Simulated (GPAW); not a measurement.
## Li K-edge XANES of Li3Au (Fm-3m)

What does one-electron theory with a core hole give for the Li K edge of Li3Au (Fm-3m)?

Calculated with GPAW 26.7.0; X-ray absorption from dipole matrix elements to empty bands, plane-wave PAW LDA, without spin-orbit coupling.

## (1) The structure

It takes space group Fm-3m (No. 225, cubic). Conventional cell: a = 6.302 Å, b = 6.302 Å, c = 6.302 Å, α = 90.00°, β = 90.00°, γ = 90.00°. Au has 8 Li at 2.73 Å nearest. Li has 8 Li at 2.73 Å nearest. Nearest to Li lie 4 Li at 2.73 Å and 4 Au at 2.73 Å. Farther neighbours are not listed.

## (2) Ground state of the crystal

The ground state comes first: it tells whether the system has a gap, which decides how the excited electron is treated.

Contents of scf.py:

```python
import numpy as np
from ase import Atoms
from ase.parallel import parprint, paropen
from gpaw import GPAW, PW, FermiDirac, Mixer, MixerDif, setup_paths
from gpaw.test import gen
setup_paths.insert(0, '.')
gen('Li', name='nch1s', xcname='LDA', corehole=(1, 0, 0), write_xml=True)
from gpaw.mpi import world
world.barrier()

atoms = Atoms('AuLi3',
    cell=[[0, 3.151, 3.151],
     [3.151, 0, 3.151],
     [3.151, 3.151, 0]],
    scaled_positions=[[0, 0, 0],
     [0.5, 0.5, 0.5],
     [0.75, 0.75, 0.75],
     [0.25, 0.25, 0.25]],
    pbc=True)
atoms.calc = calc = GPAW(legacy_gpaw=True, mode=PW(500, force_complex_dtype=True), xc='LDA', setups={1: 'nch1s'},
    kpts={'size': (7, 7, 7), 'gamma': True}, occupations=FermiDirac(0.05),
    charge=0, mixer=Mixer(0.1, 5, 50), maxiter=150,
    convergence={'density': 0.0001, 'eigenstates': 1e-6}, txt='scf.txt')
energy = atoms.get_potential_energy() + calc.get_reference_energy()
ef = calc.get_fermi_level()
out = dict(energy=energy, fermi=ef, forces=atoms.get_forces().tolist())
parprint(f'all-electron energy {energy:.4f} eV, Fermi level {ef:.4f} eV')
ev = np.array([[calc.get_eigenvalues(k, s) for k in range(len(calc.get_ibz_k_points()))] for s in range(calc.get_number_of_spins())])
out['homo'], out['lumo'], out['counts'] = ev[ev < ef].max(), ev[ev > ef].min(), sorted(set((ev < ef).sum((0, 2)).tolist()))
out['filled'] = (ev[:, 0] < ef).sum(1).tolist()
import json
with paropen('out.json', 'w') as f:
    json.dump(out, f)
```

Run with:

```console
OMP_NUM_THREADS=1 mpirun -n 4 gpaw python scf.py
```

Numbers of over 12 decimals in the logs are rounded to 6 here.

The program printed:

```text
Input parameters:
  convergence: {density: 0.0001,
                eigenstates: 1e-06}
  kpts: {gamma: True,
         size: (7, 7, 7)}
  maxiter: 150
  mixer: {backend: pulay,
          beta: 0.1,
          method: separate,
          nmaxold: 5,
          weight: 50}
  mode: {ecut: 500.0,
         force_complex_dtype: True,
         name: pw}
  occupations: {fixmagmom: False,
                name: fermi-dirac,
                width: 0.05}
  setups: {1: nch1s}

Initialize ...

[... PAW data sets ...]

Reference energy: -516912.399331  # eV

Spin-paired calculation

[... convergence settings ...]
Symmetries present (total): 48
  [... symmetry matrices ...]

343 k-points: 7 x 7 x 7 Monkhorst-Pack grid
20 k-points in the irreducible part of the Brillouin zone
       k-points in crystal coordinates                weights
   0:     0.00000000    0.00000000    0.00000000          1/343
   1:     0.14285714    0.14285714    0.00000000          6/343
   2:     0.14285714    0.14285714    0.14285714          8/343
   3:     0.28571429    0.14285714    0.14285714         12/343
   4:     0.28571429    0.28571429    0.00000000          6/343
   5:     0.28571429    0.28571429    0.14285714         24/343
   6:     0.28571429    0.28571429    0.28571429          8/343
   7:     0.42857143   -0.28571429   -0.28571429         12/343
   8:     0.42857143    0.28571429   -0.42857143         48/343
   9:     0.42857143    0.28571429   -0.28571429         24/343
          ...
  19:     0.42857143    0.42857143    0.42857143          8/343

Wave functions: Plane wave expansion
  Cutoff energy: 500.000 eV
  Number of coefficients (min, max): 1572, 1639
  Pulay-stress correction: 0.000000 eV/Ang^3 (de/decut=0.000000)
  Using FFTW library
  Wavefunction extrapolation:
    Improved wavefunction reuse through dual PAW basis

Occupation numbers: Fermi-Dirac:
  width: 0.0500  # eV

Eigensolver
   Davidson(niter=2)

Densities:
  Coarse grid: 24*24*24 grid
  Fine grid: 48*48*48 grid
  Total Charge: 0.000000

Density mixing:
  Method: separate
  Backend: pulay
  Linear mixing parameter: 0.1
  old densities: 5
  Width of damping distribution: 1.1
  Damping of long wavelength oscillations: 50

[... Hamiltonian set-up ...]
Number of atoms: 4
Number of atomic orbitals: 21
Number of bands in calculation: 13
Number of valence electrons: 14
Bands to converge: occupied

... initialized

Initializing position-dependent things.

Density initialized from atomic densities
Creating initial wave functions:
  13 bands from LCAO basis set

                     Li

                Li

            Li

       Au

Atomic positions and initial magnetic moments

Positions:
   0 Au     0.000000    0.000000    0.000000    ( 0.0000,  0.0000,  0.0000)
   1 Li     3.151000    3.151000    3.151000    ( 0.0000,  0.0000,  0.0000)
   2 Li     4.726500    4.726500    4.726500    ( 0.0000,  0.0000,  0.0000)
   3 Li     1.575500    1.575500    1.575500    ( 0.0000,  0.0000,  0.0000)

Unit cell:
           periodic     x           y           z      points  spacing
  1. axis:    yes    0.000000    3.151000    3.151000    24     0.1516
  2. axis:    yes    3.151000    0.000000    3.151000    24     0.1516
  3. axis:    yes    3.151000    3.151000    0.000000    24     0.1516

  Lengths:   4.456187   4.456187   4.456187
  Angles:   60.000000  60.000000  60.000000

Effective grid spacing dv^(1/3) = 0.1654

iter:   1   -14.337019
iter:   2   -12.890839   -1.43  -0.92
iter:   3   -12.112034   -0.72  -1.14
iter:   4   -12.104140   -1.76  -1.60
iter:   5   -12.075697   -2.21  -1.76
iter:   6   -12.090726   -2.12  -2.11
iter:   7   -12.075253   -3.15  -2.10
iter:   8   -12.071199   -2.80  -2.24
iter:   9   -12.071098c  -4.66  -2.99
iter:  10   -12.071070c  -5.49  -2.97
iter:  11   -12.071064c  -4.25  -2.80
iter:  12   -12.071048c  -5.05  -3.41
iter:  13   -12.071053c  -6.22c -3.76
iter:  14   -12.071040c  -5.85  -3.57
iter:  15   -12.071040c  -7.22c -4.25c

Converged after 15 iterations.

Dipole moment: (-0.000000, 0.000000, 0.000000) |e|*Ang

Energy contributions relative to reference atoms: (reference = -516912.399331)

Kinetic:         -9.467468
Potential:       +7.957294
External:        +0.000000
XC:             -10.695006
Entropy (-ST):   -0.014878
Local:           +0.141579
SIC:             +0.000000
--------------------------
Free energy:    -12.078479
Extrapolated:   -12.071040

Showing only first 2 kpts
 Kpt  Band  Eigenvalues  Occupancy
  0     5     -0.88065    2.00000
  0     6      7.22967    0.00000
  0     7      7.22967    0.00000
  0     8      7.22967    0.00000

  1     5     -0.85360    2.00000
  1     6      5.87801    0.00000
  1     7      5.87801    0.00000
  1     8      6.73013    0.00000

Fermi level: 3.23043

No gap
No difference between direct/indirect transitions

Forces in eV/Ang:
  0 Au    0.00000    0.00000   -0.00000
  1 Li    0.00000    0.00000   -0.00000
  2 Li    0.00000   -0.00000    0.00000
  3 Li    0.00000    0.00000    0.00000
Scalar-relativistic atomic LDA calculation for Li (Lithium, Z=3)
Core hole in 1s state (1s occupation: 2.0)
300 radial gridpoints.
|------------------------------------------------|
|------------------------------------------------|
[... the atom generator's iteration count ...]

Energy contributions:
-------------------------
Kinetic:       +7.239206
XC:            -1.652020
Potential:    -12.922674
-------------------------
Total:         -7.335488

state      eigenvalue         ekin         rmax
-----------------------------------------------
1s^2.0 :    -1.878344     3.502985        0.365
2s^1.0 :    -0.105610     0.233235        3.124
2p^0.0 :    -0.041382     0.137004        3.898
-----------------------------------------------
(units: Bohr and Hartree)

Generating PAW setup
Kinetic energy of the core from tauc = 7.006868
Cutoffs:
rc(s)=2.000
rc(p)=2.000
rc(d)=2.000
rc(vbar)=1.800
rc(comp)=2.000
rc(nct)=2.000

Kinetic energy of the core states: 7.005971
Charge: 0.0
Core electrons: 2.0
Valence electrons: 1.0
Pseudo-core charge: 0.168869
Shape function alpha=2.500
Pseudo-electron charge 1.164086
state    eigenvalue         norm
--------------------------------
2s(1) :    -0.105610     0.995217
*s    :     0.894390
2p(0) :    -0.041382     0.995581
*p    :     0.958618
*d    :     0.000000
--------------------------------

Diagonalizing with gridspacing h=0.050

state   all-electron     PAW
-------------------------------
2s:      -0.105610    -0.105589
2p:      -0.041382    -0.041286
*d:                    0.026692
*f:                    0.061621
-------------------------------
all-electron energy -516924.4704 eV, Fermi level 3.2304 eV
```

Wall time 6.7 s (4 MPI ranks of AMD EPYC 7R13 (Zen 3), shared host); peak memory 0.19 GiB.

The mesh shows no gap, so the system is treated as a metal and the core electron is put at the Fermi level (neutral cell).

## (3) Spectrum without a core hole, Li atom 2

Without a hole the spectrum is the empty density of states of the right symmetry on the absorber, weighted by matrix elements. It needs only the small cell and serves as the baseline. The data set with a hole of occupation 0 only carries the core orbital.

The absorber has 8 Li at 2.73 Å and 6 Au at 3.15 Å (cube and octahedron, as in bcc, site symmetry m-3m).

Contents of xas.py:

```python
import numpy as np
from ase import Atoms
from ase.parallel import parprint, paropen
from gpaw import GPAW, PW, FermiDirac, Mixer, MixerDif, setup_paths
from gpaw.test import gen
setup_paths.insert(0, '.')
gen('Li', name='nch1s', xcname='LDA', corehole=(1, 0, 0), write_xml=True)
from gpaw.mpi import world
world.barrier()

atoms = Atoms('AuLi3',
    cell=[[0, 3.151, 3.151],
     [3.151, 0, 3.151],
     [3.151, 3.151, 0]],
    scaled_positions=[[0, 0, 0],
     [0.5, 0.5, 0.5],
     [0.75, 0.75, 0.75],
     [0.25, 0.25, 0.25]],
    pbc=True)
atoms.calc = calc = GPAW(legacy_gpaw=True, mode=PW(500, force_complex_dtype=True), xc='LDA', setups={1: 'nch1s'},
    kpts={'size': (9, 9, 9), 'gamma': True}, occupations=FermiDirac(0.1),
    charge=0, mixer=Mixer(0.1, 5, 50), maxiter=150,
    convergence={'density': 0.0001, 'eigenstates': 1e-6}, txt='scf.txt')
energy = atoms.get_potential_energy() + calc.get_reference_energy()
ef = calc.get_fermi_level()
out = dict(energy=energy, fermi=ef, forces=atoms.get_forces().tolist())
parprint(f'all-electron energy {energy:.4f} eV, Fermi level {ef:.4f} eV')
ev = np.array([[calc.get_eigenvalues(k, s) for k in range(len(calc.get_ibz_k_points()))] for s in range(calc.get_number_of_spins())])
out['homo'], out['lumo'], out['counts'] = ev[ev < ef].max(), ev[ev > ef].min(), sorted(set((ev < ef).sum((0, 2)).tolist()))
out['filled'] = (ev[:, 0] < ef).sum(1).tolist()

from ase.units import Ha
from gpaw.xas import dipole_matrix_elements
nb = int(calc.get_number_of_electrons() / 2) + 40
top, nb = nb, nb + 8 + nb // 12
nscf = calc.fixed_density(kpts={'size': (8, 8, 8), 'gamma': True}, nbands=nb,
    convergence={'bands': top, 'eigenstates': 5e-3}, maxiter=60, txt='nscf.txt')
cell = atoms.cell.array
ops = [cell.T @ U.T @ np.linalg.inv(cell.T) for U in nscf.wfs.kd.symmetry.op_scc]
E = np.arange(-25, 34, 0.1)
fwhm = np.interp(E, [4, 25], [0.9, 3.5])
Y, X, zero, highest = 0, 0, 1e9, 1e9
for spin in range(nscf.get_number_of_spins()):
    wfs = nscf.wfs
    mine = wfs.bd.get_slice()  # this rank's bands
    A = dipole_matrix_elements(wfs.setups[1])
    eps = np.zeros((wfs.kd.nibzkpts, nb))
    d = np.zeros((3, A.shape[1], wfs.kd.nibzkpts, nb), complex)
    for kpt in wfs.kpt_u:
        if kpt.s == spin and 1 in kpt.P_ani:
            eps[kpt.k, mine] = kpt.eps_n * Ha
            d[:, :, kpt.k, mine] = (kpt.weight * wfs.nspins / 2) ** 0.5 * np.inner(A, kpt.P_ani[1])
    world.sum(eps)
    world.sum(d)
    T = np.einsum('amkn,bmkn->abkn', d, d.conj()).real
    T = sum(np.einsum('ai,ijkn,bj->abkn', R, T, R) for R in ops) / len(ops)
    empty = eps > ef
    zero, highest = min(zero, eps[empty].min()), min(highest, eps[:, top - 1].min())
    lines = [(eps, T, empty)] if spin == 0 else lines + [(eps, T, empty)]
for eps, T, empty in lines:
    f = np.einsum('aakn->akn', T).reshape(3, -1)
    x = eps.ravel() - zero
    w = np.interp(x, E, fwhm) / 2.35482
    g = np.exp(-0.5 * ((E[:, None] - x) / w) ** 2) / (w * (2 * np.pi) ** 0.5)
    Y = Y + (f * empty.ravel()) @ g.T
    X = X + (f * ~empty.ravel()) @ g.T
out.update(E=E.round(2).tolist(), xas=Y.tolist(), xes=X.tolist(), zero=zero, valid=highest - zero, nk=len(eps), nb=nb)
for i in range(0, len(E), 10):
    parprint(f'{E[i]:7.2f}', *(f'{v:10.3e}' for v in Y[:, i]))
import json
with paropen('out.json', 'w') as f:
    json.dump(out, f)
```

Run with:

```console
OMP_NUM_THREADS=1 mpirun -n 4 gpaw python xas.py
```

The program printed:

```text
Input parameters:
  convergence: {density: 0.0001,
                eigenstates: 1e-06}
  kpts: {gamma: True,
         size: (9, 9, 9)}
  maxiter: 150
  mixer: {backend: pulay,
          beta: 0.1,
          method: separate,
          nmaxold: 5,
          weight: 50}
  mode: {ecut: 500.0,
         force_complex_dtype: True,
         name: pw}
  occupations: {fixmagmom: False,
                name: fermi-dirac,
[...]
*p    :     0.958618
*d    :     0.000000
--------------------------------

Diagonalizing with gridspacing h=0.050

state   all-electron     PAW
-------------------------------
2s:      -0.105610    -0.105589
2p:      -0.041382    -0.041286
*d:                    0.026692
*f:                    0.061621
-------------------------------
all-electron energy -516924.4699 eV, Fermi level 3.2225 eV
[...]
32.00  1.578e-03  1.578e-03  1.578e-03
  33.00  1.447e-03  1.447e-03  1.447e-03
[key lines of the parts left out:]
Converged after 16 iterations.
Dipole moment: (-0.000000, -0.000000, -0.000000) |e|*Ang
Free energy:    -12.093875
Fermi level: 3.22245
```

Wall time 14 s (4 MPI ranks); peak memory 0.23 GiB; 54 s of CPU time.

The Li K spectrum, Li atom 2, no core hole (energy from the lowest empty level; intensity scaled to a mean of 1 over the first 20 eV):

```csv
E (eV),intensity
-2.0,0.00
-1.5,0.00
-1.0,0.00
-0.5,0.06
0.0,0.31
0.5,0.60
1.0,0.66
1.5,0.55
2.0,0.48
2.5,0.34
3.0,0.21
3.5,0.21
4.0,0.43
4.5,1.09
5.0,1.65
5.5,1.42
6.0,0.99
6.5,1.00
7.0,1.12
7.5,1.08
8.0,1.02
8.5,1.03
9.0,1.05
9.5,0.98
10.0,0.91
10.5,0.92
11.0,1.02
11.5,1.18
12.0,1.38
12.5,1.59
13.0,1.79
13.5,1.95
14.0,1.98
14.5,1.86
15.0,1.62
15.5,1.36
16.0,1.15
16.5,0.98
17.0,0.85
17.5,0.75
18.0,0.66
18.5,0.59
19.0,0.53
19.5,0.50
20.0,0.50
20.5,0.55
21.0,0.62
21.5,0.70
22.0,0.79
22.5,0.87
23.0,0.93
23.5,0.97
24.0,0.97
24.5,0.94
25.0,0.89
25.5,0.83
26.0,0.77
26.5,0.71
27.0,0.67
27.5,0.63
28.0,0.61
28.5,0.59
29.0,0.58
29.5,0.56
30.0,0.54
30.5,0.51
31.0,0.48
31.5,0.44
32.0,0.41
```

Main maxima below 24 eV (height): 0.9 eV (0.67), 5.1 eV (1.66), 7.1 eV (1.12), 13.9 eV (1.99) and 23.8 eV (0.97). A K edge sees empty p states on the absorber.

The same matrix elements for filled bands give the Li K emission of Li atom 2 (ground-state approximation; energy from the lowest empty level, largest value 1):

```
E (eV)  emission
-24.00      0.00
-23.25      0.00
-22.50      0.00
-21.75      0.00
-21.00      0.00
-20.25      0.00
-19.50      0.00
-18.75      0.00
-18.00      0.00
-17.25      0.00
-16.50      0.00
-15.75      0.00
-15.00      0.00
-14.25      0.00
-13.50      0.00
-12.75      0.00
-12.00      0.00
-11.25      0.00
-10.50      0.00
 -9.75      0.00
 -9.00      0.00
 -8.25      0.00
 -7.50      0.00
 -6.75      0.00
 -6.00      0.02
 -5.25      0.28
 -4.50      0.71
 -3.75      0.48
 -3.00      0.08
 -2.25      0.03
 -1.50      0.43
 -0.75      0.99
  0.00      0.71
  0.75      0.05
  1.50      0.00
  2.25      0.00
  3.00      0.00
```

Emission maxima: -4.4 eV (0.74) and -0.6 eV (1.00).

## (4) Spectrum without a core hole, Li atom 3

This cheap baseline ignores the attraction of the hole: it shows the absorber's empty states as they are in the ground state. The data set with a hole of occupation 0 only carries the core orbital.

The absorber has 2 Au at 2.73 Å, 4 Li at 2.73 Å, 2 Au at 2.73 Å and 6 Li at 3.15 Å (cube and octahedron, as in bcc, site symmetry -43m).

xas.py, as its differences from that of step 3:

```diff
@@ -19,3 +19,3 @@
     pbc=True)
-atoms.calc = calc = GPAW(legacy_gpaw=True, mode=PW(500, force_complex_dtype=True), xc='LDA', setups={1: 'nch1s'},
+atoms.calc = calc = GPAW(legacy_gpaw=True, mode=PW(500, force_complex_dtype=True), xc='LDA', setups={2: 'nch1s'},
     kpts={'size': (9, 9, 9), 'gamma': True}, occupations=FermiDirac(0.1),
@@ -45,3 +45,3 @@
     mine = wfs.bd.get_slice()  # this rank's bands
-    A = dipole_matrix_elements(wfs.setups[1])
+    A = dipole_matrix_elements(wfs.setups[2])
     eps = np.zeros((wfs.kd.nibzkpts, nb))
@@ -49,5 +49,5 @@
     for kpt in wfs.kpt_u:
-        if kpt.s == spin and 1 in kpt.P_ani:
+        if kpt.s == spin and 2 in kpt.P_ani:
             eps[kpt.k, mine] = kpt.eps_n * Ha
-            d[:, :, kpt.k, mine] = (kpt.weight * wfs.nspins / 2) ** 0.5 * np.inner(A, kpt.P_ani[1])
+            d[:, :, kpt.k, mine] = (kpt.weight * wfs.nspins / 2) ** 0.5 * np.inner(A, kpt.P_ani[2])
     world.sum(eps)
```

The program printed:

```text
Input parameters:
  convergence: {density: 0.0001,
                eigenstates: 1e-06}
  kpts: {gamma: True,
         size: (9, 9, 9)}
  maxiter: 150
  mixer: {backend: pulay,
          beta: 0.1,
          method: separate,
          nmaxold: 5,
          weight: 50}
  mode: {ecut: 500.0,
         force_complex_dtype: True,
         name: pw}
  occupations: {fixmagmom: False,
                name: fermi-dirac,
[...]
*p    :     0.958618
*d    :     0.000000
--------------------------------

Diagonalizing with gridspacing h=0.050

state   all-electron     PAW
-------------------------------
2s:      -0.105610    -0.105589
2p:      -0.041382    -0.041286
*d:                    0.026692
*f:                    0.061621
-------------------------------
all-electron energy -516924.4783 eV, Fermi level 3.2219 eV
[...]
32.00  1.759e-03  1.759e-03  1.759e-03
  33.00  1.634e-03  1.634e-03  1.634e-03
[key lines of the parts left out:]
Converged after 15 iterations.
Dipole moment: (-0.001302, -0.001302, -0.001302) |e|*Ang
Free energy:    -12.102182
Fermi level: 3.22186
```

It took 12 s on 4 MPI ranks; peak memory 0.23 GiB.

The Li K spectrum, Li atom 3, no core hole (energy from the lowest empty level; intensity scaled to a mean of 1 over the first 20 eV):

```
E (eV)  intensity
  -2.0       0.00
  -1.0       0.00
   0.0       0.33
   1.0       0.67
   2.0       0.54
   3.0       0.30
   4.0       0.20
   5.0       0.54
   6.0       0.87
   7.0       1.36
   8.0       1.09
   9.0       0.97
  10.0       0.98
  11.0       1.44
  12.0       1.86
  13.0       1.76
  14.0       1.63
  15.0       1.45
  16.0       1.25
  17.0       1.00
  18.0       0.81
  19.0       0.69
  20.0       0.64
  21.0       0.65
  22.0       0.67
  23.0       0.69
  24.0       0.69
  25.0       0.71
  26.0       0.75
  27.0       0.77
  28.0       0.72
  29.0       0.65
  30.0       0.57
  31.0       0.51
  32.0       0.47
```

Main maxima below 24 eV (height): 0.8 eV (0.69), 7.1 eV (1.37) and 12.2 eV (1.87). 

The same matrix elements for filled bands give the Li K emission of Li atom 3 (ground-state approximation; energy from the lowest empty level, largest value 1):

| E (eV) | emission |
| --- | --- |
| -24.00 | 0.00 |
| -23.25 | 0.00 |
| -22.50 | 0.00 |
| -21.75 | 0.00 |
| -21.00 | 0.00 |
| -20.25 | 0.00 |
| -19.50 | 0.00 |
| -18.75 | 0.00 |
| -18.00 | 0.00 |
| -17.25 | 0.00 |
| -16.50 | 0.00 |
| -15.75 | 0.00 |
| -15.00 | 0.00 |
| -14.25 | 0.00 |
| -13.50 | 0.00 |
| -12.75 | 0.00 |
| -12.00 | 0.00 |
| -11.25 | 0.00 |
| -10.50 | 0.00 |
| -9.75 | 0.00 |
| -9.00 | 0.00 |
| -8.25 | 0.00 |
| -7.50 | 0.00 |
| -6.75 | 0.00 |
| -6.00 | 0.02 |
| -5.25 | 0.28 |
| -4.50 | 0.96 |
| -3.75 | 0.65 |
| -3.00 | 0.14 |
| -2.25 | 0.06 |
| -1.50 | 0.39 |
| -0.75 | 0.72 |
| 0.00 | 0.48 |
| 0.75 | 0.04 |
| 1.50 | 0.00 |
| 2.25 | 0.00 |
| 3.00 | 0.00 |

Emission maxima: -4.4 eV (1.00) and -0.6 eV (0.72).

(Continued in part 2 of 3.)

[Banner, clock and machine lines of the logs are left out without a mark of their own.]

[Logs are printed without paths, hosts, clocks, repeated set-up lines and the standing remarks that a program may print on its own settings, such as how far it seeks lower states.]

[Hosts, paths, dates, database ids (printed as entryN), source tags and the programs' standing remarks are cut or masked in the printed files.]

[Lists of maxima count a maximum above −3 eV only where it reaches 4 % of the highest in the window and stands out from its surroundings by 2 % of it (1.5 % where it reaches 55 %); shoulders and weaker maxima are passed over, and of the rest the first, up to two pre-edge ones and the few strongest are named.]
